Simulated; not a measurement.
# CdCl2 (model cell, started as fluorite): a soft mode frozen in

Which phase does CdCl2 (model cell, started as fluorite) fall into along its unstable mode, and how much energy does it gain?

Calculated with an electronic-structure code; DFT LDA, scalar-relativistic, plane waves, PAW.

The structure was built from a prototype and need not be the compound's stable phase.

**1. Starting point**

Symmetry: Fm-3m, No. 225, cubic system. The conventional cell has a = 6.369 Å, b = 6.369 Å, c = 6.369 Å, α = 90.00°, β = 90.00°, γ = 90.00°. Nearest to Cd lie 8 Cl at 2.76 Å. Nearest to Cl lie 4 Cd at 2.76 Å. Farther neighbours and most contacts between anions are not listed.

**2. Phonons on a q mesh**

The cell comes from relaxations at this level that are not shown. Stability and thermal properties need the whole zone. Linear response on a 4×4×4 q mesh gives force constants as far as a supercell of that size would, and the tensors from the zone-centre run are typed in so that the long-range dipole term is interpolated apart.

The input, input.yaml:

```yaml
crystal:
  lattice:
    - [0.0, 3.184284309, 3.184284309]
    - [3.184284309, 0.0, 3.184284309]
    - [3.184284309, 3.184284309, 0.0]
  atoms:
    - { symbol: Cd, position: [0.0, 0.0, 0.0] }
    - { symbol: Cl, position: [0.25, 0.25, 0.25] }
    - { symbol: Cl, position: [0.75, 0.75, 0.75] }
kpoints:
  mp_grid: { grid: [8, 8, 8] }
hamiltonian:
  xc: lda
scf:
  occupations: { method: fixed }
output:
  eigenvalues: true
phonons:
  method: dfpt
  qmesh: [4, 4, 4]
  temperatures: { t_max: 1000, t_step: 50 }
  qpath:
    path:
      - [[0.0, 0.0, 0.0], [0.5, 0.0, 0.5], [0.625, 0.25, 0.625]]
      - [[0.375, 0.375, 0.75], [0.0, 0.0, 0.0], [0.5, 0.5, 0.5], [0.5, 0.25, 0.75], [0.5, 0.0, 0.5]]
    npoints: 10
  non_analytic_term:
    high_frequency_dielectric_tensor: [[4.591, 0.0, 0.0], [0.0, 4.591, 0.0], [0.0, 0.0, 4.591]]
    born_effective_charges:
      - { species: Cd, tensor: [[2.8007, 0.0, 0.0], [0.0, 2.8007, 0.0], [0.0, 0.0, 2.8007]] }
      - { species: Cl, tensor: [[-1.4004, 0.0, 0.0], [0.0, -1.4004, 0.0], [0.0, 0.0, -1.4004]] }
      - { species: Cl, tensor: [[-1.4004, 0.0, 0.0], [0.0, -1.4004, 0.0], [0.0, 0.0, -1.4004]] }
    source: "zone-centre run at this cell"
```

Command:

```bash
> dft run input.yaml --threads 4 --pin off --max-ram 7168MiB --backend cpu --events-out ev --progress --plain --runs-dir out
```

Numbers of over 12 decimals in the logs are rounded to 6 here.

The program printed:

```text
Warning: phonons: the dynamical matrix that this run interpolates holds no multipole term above the dipole-dipole one, and a site of this crystal is no centre of inversion, so its interpolated transverse optical and acoustic branches and sound speeds can stay off near Gamma, and the density of states and the thermodynamics with them. What a run solves at a wave vector of phonons.qpoints, Gamma apart, where the deck admits one, is free of this, and under fd what a larger phonons.supercell samples
Engine: dft, x86_64-unknown-linux-gnu
Pseudopotentials: kind: paw
Pseudopotential: Cd, paw, valence charge 20, recommended cutoff 420 eV (normal), Cd.paw
Pseudopotential: Cl, paw, valence charge 7, recommended cutoff 420 eV (normal), Cl.paw
Functional definition: SPW92
  exchange = slater_x
  correlation = pw_c
Crystal: 3 atoms, lattice volume = 64.575 Å³
Basis set: ecut = 420 eV, 1243 PW (Γ), exchange–correlation on 64×64×64 points (8 copies of the dense FFT grid, shifted against one another)
Bands: 21, of which v1, the nominal top of the filled ones, is band 17 counted from 1 (16 counted from 0)
Symmetry: 48 space group operations
k-points: 29 of 512
Non-local potential: Cd, projectors of the file, l = 0: 3, l = 1: 2, l = 2: 2, l = 3: 1
Non-local potential: Cl, projectors of the file, l = 0: 2, l = 1: 2, l = 2: 2
PAW form: soft (Blöchl's): semilocal exchange-correlation on the pseudo side does not see the compensation charge
PAW frozen core: Cd, regenerated for the run's functional, and the local potential with it (the file was generated under x = pbe(κ = 0.804, μ = 0.219515), c = pbe(β = 0.066725))
PAW frozen core: Cl, regenerated for the run's functional, and the local potential with it (the file was generated under x = pbe(κ = 0.804, μ = 0.219515), c = pbe(β = 0.066725))
PAW one-centre angular grid: Cd, 590 points (default); XC on 64 Gauss nodes
PAW one-centre angular grid: Cl, 110 points (default); XC on 64 Gauss nodes
Initial density: superposition of atomic densities (neutral atoms: chi_scale 0, normalization atom), corrected by the library's trained network
Initial wavefunctions: pseudopotential atomic-orbital guess
Functional: x = slater, c = lda
SCF iter   1: F=—  HF=-10208.612535 eV  |F-HF|=—  |Δ(HF+E_count)|=         —  Δρ=8.78e-3  dr2=3.98e-2  ethr=1.77e-3  ⟨swp⟩=4.9  Hψ=2273  notcnv=0  defer=44
preconditioner: auto → none  [insulator: Δε(μ)=1.335 eV  Ē_g=12.311 eV  n_scr=14 (ndim 8)  ℏωp=23.6 eV  f_vac=0.090  ε∞_Penn≈4.7]
SCF iter   2: F=—  HF=-10208.599774 eV  |F-HF|=—  |Δ(HF+E_count)|=   1.28e-2  Δρ=3.02e-3  dr2=2.46e-3  ethr=1.17e-4  ⟨swp⟩=2.0  Hψ=1218  notcnv=0  defer=56
SCF iter   3: F=—  HF=-10208.599043 eV  |F-HF|=—  |Δ(HF+E_count)|=   7.31e-4  Δρ=1.09e-3  dr2=3.37e-4  ethr=7.23e-6  ⟨swp⟩=2.0  Hψ=669  notcnv=0  defer=56
SCF iter   4: F=—  HF=-10208.598946 eV  |F-HF|=—  |Δ(HF+E_count)|=   9.67e-5  Δρ=1.08e-4  dr2=5.77e-6  ethr=9.90e-7  ⟨swp⟩=2.0  Hψ=986  notcnv=0  defer=8
SCF iter   5: F=—  HF=-10208.598943 eV  |F-HF|=—  |Δ(HF+E_count)|=   3.56e-6  Δρ=3.08e-5  dr2=5.54e-7  ethr=1.70e-8  ⟨swp⟩=2.0  Hψ=1073  notcnv=0  defer=1
SCF iter   6: F=—  HF=-10208.598939 eV  |F-HF|=—  |Δ(HF+E_count)|=   3.31e-6  Δρ=7.37e-6  dr2=1.99e-8  ethr=1.63e-9  ⟨swp⟩=2.2  Hψ=818  notcnv=0  defer=1
SCF iter   7: F=—  HF=-10208.598939 eV  |F-HF|=—  |Δ(HF+E_count)|=   1.52e-9  Δρ=1.06e-6  dr2=3.58e-10  ethr=5.85e-11  ⟨swp⟩=2.3  Hψ=900  notcnv=0  defer=1
SCF iter   8: F=-10208.598939 eV  HF=-10208.598939 eV  |F-HF|=1.82e-12  |Δ(HF+E_count)|=  1.27e-11  Δρ=7.60e-8  dr2=3.53e-12  ethr=1.00e-12  ⟨swp⟩=5.7  Hψ=3484  notcnv=0
SCF 1 converged in 8 iterations: F = -10208.598939 eV  dr2 = 3.53e-12
  greatest PAW one-centre occupation: 1.000 electrons in one spin orbital (limit 2), on the Cd atom at site 0 (counted from 0), in its partial waves of l = 0
NSCF: frozen V_eff on 29 k-points
NSCF: frozen V_eff on 59 k-points
DFPT response loops at q = (0, 0, 0) (fractional): preconditioner auto → none (the input reference at scf.mixing.eps_inf says where Resta's filter doesn't serve); β = 0.50; Broyden in place of MSR1
NSCF: frozen V_eff on 576 k-points
DFPT response loops at q = (0, 0, 0.25) (fractional): preconditioner auto → Resta (q_TF=auto, 2.452 Å⁻¹)  ε∞=6.4 (no band partly filled); β = 1.00, the filter's whole step (`scf.mixing.beta` (0.50) is not read by the response loops at its default; to damp them type it under 1.00, their step now; it binds the ground state too); Broyden in place of MSR1
NSCF: frozen V_eff on 300 k-points
DFPT response loops at q = (0, 0, -0.5) (fractional): mixed as the last ones told, above
NSCF: frozen V_eff on 328 k-points
DFPT response loops at q = (0, 0.25, 0.25) (fractional): mixed as the last ones told, above
NSCF: frozen V_eff on 1024 k-points
DFPT response loops at q = (0, 0.25, -0.5) (fractional): mixed as the last ones told, above
NSCF: frozen V_eff on 576 k-points
DFPT response loops at q = (0, 0.25, -0.25) (fractional): mixed as the last ones told, above
NSCF: frozen V_eff on 190 k-points
DFPT response loops at q = (0, -0.5, -0.5) (fractional): mixed as the last ones told, above
NSCF: frozen V_eff on 328 k-points
DFPT response loops at q = (0.25, -0.5, -0.25) (fractional): mixed as the last ones told, above
SCF converged after 8 iterations
Free energy (F): -10208.598939 eV
Harris-Foulkes:  -10208.598939 eV  (|F-HF|=1.82e-12)
Internal energy: -10208.598939 eV  (E = F + TS)
E sigma→0 (E₀):  -10208.598939 eV
Fermi energy:    6.325396 eV
--- Per-component energies (eV) ---
  E_band       = -512.377860
  E_kinetic    = 828.035207
  E_local      = -4250.906659  (includes V_loc(G=0)·N_el)
  E_nonlocal   = 103.761604
  E_hartree    = 1905.401063
  E_xc         = -386.646133
  E_vxc        = -463.346573  (∫ρ·V_xc dr)
  E_paw        = -5199.675321  (= ΣΔE_a)
  E_vpaw       = -540.723870  (= ΣTr[D̂ρ^β])
  E_aug_tail   = 0.000211  (compensation charges beyond the density's cutoff)
  E_ewald      = -3209.716463
  E_core_change = 1.147552  (= ΣΔE_core)
  E_smearing   = -0.000000  (= −TS)
  E_closure    = 0.000000  (closes the sum)
  Σ components = -10208.598939   (vs F -10208.598939, Δ=0.00e0)
--- Band table (eV; the first three rows and the last of 29) ---
  k-point 0: bands = [... 13 lower, 4.2877, 5.2593, 5.2593, 5.2593, 7.7688, 11.7337, 11.7337, 11.7337]
  k-point 1: bands = [... 13 lower, 4.2244, 4.8976, 5.1859, 5.1859, 8.4195, 11.8277, 12.0001, 12.0001]
  k-point 2: bands = [... 13 lower, 4.0697, 4.3654, 5.0205, 5.0205, 9.4408, 12.3665, 12.7325, 12.7325]
  k-point 28: bands = [... 13 lower, 4.0916, 4.0916, 6.0288, 6.3254, 9.8762, 13.3646, 14.4330, 14.4330]
--- Phonons (Γ-DFPT): 2 representative perturbations + reference (Σ response iterations 6) ---
  ASR residual: 1.108e-4 → 0.000e0 eV/Å²; symmetrization residual: 1.363e-5 eV/Å²
  ASR residual per site (eV/Å²): 1.11e-4 2.65e-5 2.65e-5
  Γ frequencies (cm⁻¹): 0.00 0.00 0.00 105.06 105.06 105.06 207.20 207.20 207.20
--- Phonons (arbitrary-q DFPT): 8 irreducible q on the 4×4×4 mesh ---
  q = [0.0000, 0.0000, 0.0000] (star 1, of the zone-centre solve; hermiticity 8.42e-6, symmetrization 2.43e-12): 0.00 0.00 0.00 105.06 105.06 105.06 207.20 207.20 207.20
  q = [0.0000, 0.0000, 0.2500] (star 8, 2 solved perturbations on 288 of 512 k-point pairs; hermiticity 3.62e-6, symmetrization 3.80e-12): 44.88 44.88 68.04 126.49 126.49 186.86 199.39 199.39 210.33
  q = [0.0000, 0.0000, -0.5000] (star 4, 2 solved perturbations on 150 of 512 k-point pairs; hermiticity 5.86e-6, symmetrization 2.98e-8): 52.22 52.22 99.61 162.92 162.92 179.08 179.08 182.09 200.65
  q = [0.0000, 0.2500, 0.2500] (star 6, 4 solved perturbations in 528 linear systems a pass and spin channel, the states on 164 of 512 k-point pairs; hermiticity 3.45e-6, symmetrization 7.80e-13): -50.86 -50.86 73.16 73.16 110.68 121.15 227.09 227.09 230.50
  q = [0.0000, 0.2500, -0.5000] (star 24, 4 solved perturbations in 1600 linear systems a pass and spin channel, the states on 512 of 512 k-point pairs; hermiticity 7.57e-6, symmetrization 5.83e-9): -74.71 37.98 62.22 68.74 79.68 117.35 225.09 226.95 247.69
  q = [0.0000, 0.2500, -0.2500] (star 12, 4 solved perturbations in 904 linear systems a pass and spin channel, the states on 288 of 512 k-point pairs; hermiticity 5.78e-6, symmetrization 3.93e-12): -88.54 52.60 76.29 93.77 143.82 159.38 191.40 207.00 244.23
  q = [0.0000, -0.5000, -0.5000] (star 3, 4 solved perturbations in 308 linear systems a pass and spin channel, the states on 95 of 512 k-point pairs; hermiticity 3.66e-6, symmetrization 5.03e-9): -149.42 -94.64 -94.64 49.70 49.70 131.98 242.07 242.07 265.02
  q = [0.2500, -0.5000, -0.2500] (star 6, 4 solved perturbations in 502 linear systems a pass and spin channel, the states on 164 of 512 k-point pairs; hermiticity 5.35e-6, symmetrization 1.72e-7): -126.93 -119.40 50.41 91.54 91.54 173.64 173.64 253.24 257.05
  sum rule: each row above includes the acoustic sum rule's correction from the zone centre's row sums; it moved no ω² by more than (0.52 cm⁻¹)²
  mesh force constants: q→R imaginary residual 1.08e-17; ASR residual 1.108e-4 → 0.000e0 eV/Å²; symmetrization residual 3.109e-15 eV/Å²
  interpolated dispersion: 63 rows × 9 modes
  density of states and harmonic sums: on the 20×20×20 q-mesh, interpolated from the force constants of a 4×4×4 supercell (with the dipole–dipole term of supplied tensors)
  largest difference from the sums on the solved wave vectors: F 2.18e-2 eV, S 3.11e-5 and C_V 9.59e-6 eV/K
  zero-point energy: 0.068705 eV/cell   skipped modes (ω ≤ 0): 320, of them read as no rigid motion or as one in doubt: 317 (1.232e0 modes/cell left out, lowest -149.42 cm⁻¹)   left out of the sums: 1.37e-1 of the cell's modes: C_V's classical limit lies that fraction below 3 k_B per atom; for a crystal, a wire or a layer, F and S can be off by more, and a phonons.interpolated_qmesh denser along its periods is the remedy for the sampling
```

It took 1.7 min on 4 threads of Intel Xeon Platinum 8488C (Sapphire Rapids), shared host; peak memory 1.7 GiB; 6.6 min of CPU time.

Reading the cycles: dr2 is the Hartree energy of the density residual (eV), the measure of convergence; HF is the Harris–Foulkes estimate of the energy, which meets the free energy F at convergence.

This step gave:

```
gap on the k-mesh                                       : 1.443 eV
volume per atom                                         : 21.53 Å³
sum-rule residual before enforcement                    : 1.11e-4 eV/Å²
lowest frequency on the path                            : -149.4 cm⁻¹
point group                                             : m-3m
highest frequency on the path or at a solved wavevector : 265.0 cm⁻¹
highest optical mode at the zone centre (no LO-TO term) : 207.2 cm⁻¹
lowest optical zone-centre mode                         : 105.1 cm⁻¹
lowest mode on the q mesh (acoustic modes at Γ apart)   : -149.4 cm⁻¹
```

Frequencies (cm⁻¹) solved at each irreducible wavevector; negative means imaginary. Frequencies by wavevector, by row:

```
q in reciprocal lattice units  star  mode 1  mode 2  mode 3  mode 4  mode 5  mode 6  mode 7  mode 8  mode 9
                        0 0 0     1       0       0       0   105.1   105.1   105.1   207.2   207.2   207.2
                     0 0 0.25     8    44.9    44.9      68   126.5   126.5   186.9   199.4   199.4   210.3
                     0 0 -0.5     4    52.2    52.2    99.6   162.9   162.9   179.1   179.1   182.1   200.7
                  0 0.25 0.25     6   -50.9   -50.9    73.2    73.2   110.7   121.2   227.1   227.1   230.5
                  0 0.25 -0.5    24   -74.7      38    62.2    68.7    79.7   117.3   225.1   226.9   247.7
                 0 0.25 -0.25    12   -88.5    52.6    76.3    93.8   143.8   159.4   191.4     207   244.2
                  0 -0.5 -0.5     3  -149.4   -94.6   -94.6    49.7    49.7     132   242.1   242.1     265
              0.25 -0.5 -0.25     6  -126.9  -119.4    50.4    91.5    91.5   173.6   173.6   253.2   257.1
```

Interpolated from a 4×4×4 q mesh, with the LO-TO term (at Γ the limit along the path; where Γ stands inside the path, tables give the limit on arrival). The phonon branches at the labelled points (cm⁻¹):

```
    point  branch 1  branch 2  branch 3  branch 4  branch 5  branch 6  branch 7  branch 8  branch 9
        Γ         0         0         0       105       105       202       207       207       207
  halfway       -51       -51        73        73       111       121       227       227       230
        X      -149       -95       -95        50        50       132       242       242       265
  halfway      -146       -79       -72        50        57       126       239       239       264
        U      -134        29        50        61        72       113       229       231       260
jump to K      -134        29        50        61        72       113       229       231       260
  halfway       -56        54        74        88       163       173       182       200       234
        Γ         0         0         0       105       105       202       207       207       207
  halfway        45        45        68       126       126       187       199       199       210
        L        52        52       100       163       163       179       179       182       201
  halfway       -45        38        51        74       101       176       178       234       241
        W      -127      -119        50        92        92       174       174       253       257
  halfway      -142      -102        50        63        63       121       225       246       263
        X      -149       -95       -95        50        50       132       242       242       265
```

The phonon branches as a text plot (rows in cm⁻¹):

```
    256 |        ************                           *********
    239 |       ***********  ****                    ****    ****
    222 |   ****          ***    ****              ***       *
    205 |***                ************************        *
    187 |  *                   *****      ***********      *
    170 |   *                  **                **********
    153 |    **              *** *            *** *        *
    135 |         *****     ***   **         *     *           **
    118 |      ***     ******       *     ***       *       ***
    101 |*** **              ***    ******     ***** ****  **
     84 |   ***            **** ****         **     ** ***** *
     66 |      ***      ***    ** **        *       ***     ***
     49 |  *      *******************     ***********************
     32 | *               *         *    ***          *
     15 |                            *  **
     -3 |**                          ***
    -20 |  **                       *                         *
    -37 |    **         **       ***                  *
    -54 |      *        *       *                      *
    -72 |       **     *       *
    -89 |         *****      **                        **      **
   -106 |                   *                           *   ***
   -124 |         **       *                             ***
   -141 |           *******                                 *****
         Γ           X  U|K            Γ         L        W     X
```

Symmetry leaves 8 wavevectors to solve. The lowest mode among them, the acoustic zeros apart, lies at q = (0, -0.5, -0.5) and is imaginary, 149.4i cm⁻¹, so the energy falls along it.

**3. The mode frozen in, largest atomic shift 0 Å**

The mode followed lies at q = (0, -0.5, -0.5) with frequency 149.4i cm⁻¹, the softest among the wavevectors solved. At small amplitude the distorted cell has space group no. 137 by a symmetry search on the positions. The undistorted cell that holds it gives the zero of energy on the same k mesh.

System of this step: CdCl2 (model cell, started as fluorite). The structure is cubic, space group Fm-3m (No. 225). The conventional cell has a = 6.369 Å, b = 6.369 Å, c = 6.369 Å, α = 90.00°, β = 90.00°, γ = 90.00°. Nearest to Cd lie 8 Cl at 2.76 Å. Cl has 4 Cd at 2.76 Å nearest. Farther neighbours and most contacts between anions are not listed.

The input, input.yaml:

```yaml
crystal:
  lattice:
    - [0.0, -3.184284309, -3.184284309]
    - [0.0, 3.184284309, -3.184284309]
    - [6.3685686179, 0.0, 0.0]
  atoms:
    - { symbol: Cd, position: [0.5, 0.5, 0.5] }
    - { symbol: Cd, position: [0.0, 1.0, 0.0] }
    - { symbol: Cl, position: [0.0, 0.5, 0.75] }
    - { symbol: Cl, position: [0.5, 0.0, 0.25] }
    - { symbol: Cl, position: [0.0, 0.5, 0.25] }
    - { symbol: Cl, position: [0.5, 0.0, 0.75] }
kpoints:
  mp_grid: { grid: [6, 6, 4] }
hamiltonian:
  xc: lda
scf:
  occupations: { method: gaussian, width: 0.02 }
output:
  forces: true
  stress: true
  eigenvalues: true
```

The program printed:

```text
[...]
Crystal: 6 atoms, lattice volume = 129.150 Å³
Basis set: ecut = 420 eV, 2509 PW (Γ)
Bands: 41, of which v1, the nominal top of the filled ones, is band 34 counted from 1 (33 counted from 0)
Symmetry: 32 space group operations
[...]
k-points: 30 of 144
[...]
k-point 0: bands = [... 30 lower, 5.2597, 6.1611, 6.1611, 6.1943, 7.7687, 9.0870, 11.7337, 11.7337, ... 2 higher]
  k-point 1: bands = [... 30 lower, 5.4456, 5.8274, 6.0445, 6.0445, 8.4828, 9.1564, 11.4522, 12.0413, ... 2 higher]
  k-point 2: bands = [... 30 lower, 5.7630, 5.7630, 5.7630, 5.7630, 9.1417, 9.1417, 11.3600, 11.3600, ... 2 higher]
  k-point 29: bands = [... 30 lower, 6.0291, 6.0291, 6.3257, 6.3257, 9.8762, 9.8762, 13.3647, 13.3647, ... 2 higher]
[key lines of the parts left out:]
SCF converged after 7 iterations
Free energy (F): -20417.197250 eV
Fermi energy:    7.047315 eV
P = ⅓ Tr σ = 0.0096 GPa (0.096 kbar)
```

Elapsed: 1.6 s, on 4 threads; peak memory 0.53 GiB; 5.7 s of CPU time.

This step gave:

```
pressure                         : 0.009631 GPa
energy from the undistorted cell : 0 meV/atom
```

At this level the gap is 1.44 eV on the k-mesh of the self-consistent run, which can miss the band edges.

[end of part 1 of 3]

[Logs are printed without paths, hosts, clocks, repeated set-up lines and the standing remarks that a program may print on its own settings, such as how far it seeks lower states.]

[Hosts, paths, dates, database ids (printed as entryN), source tags and the programs' standing remarks are cut or masked in the printed files.]
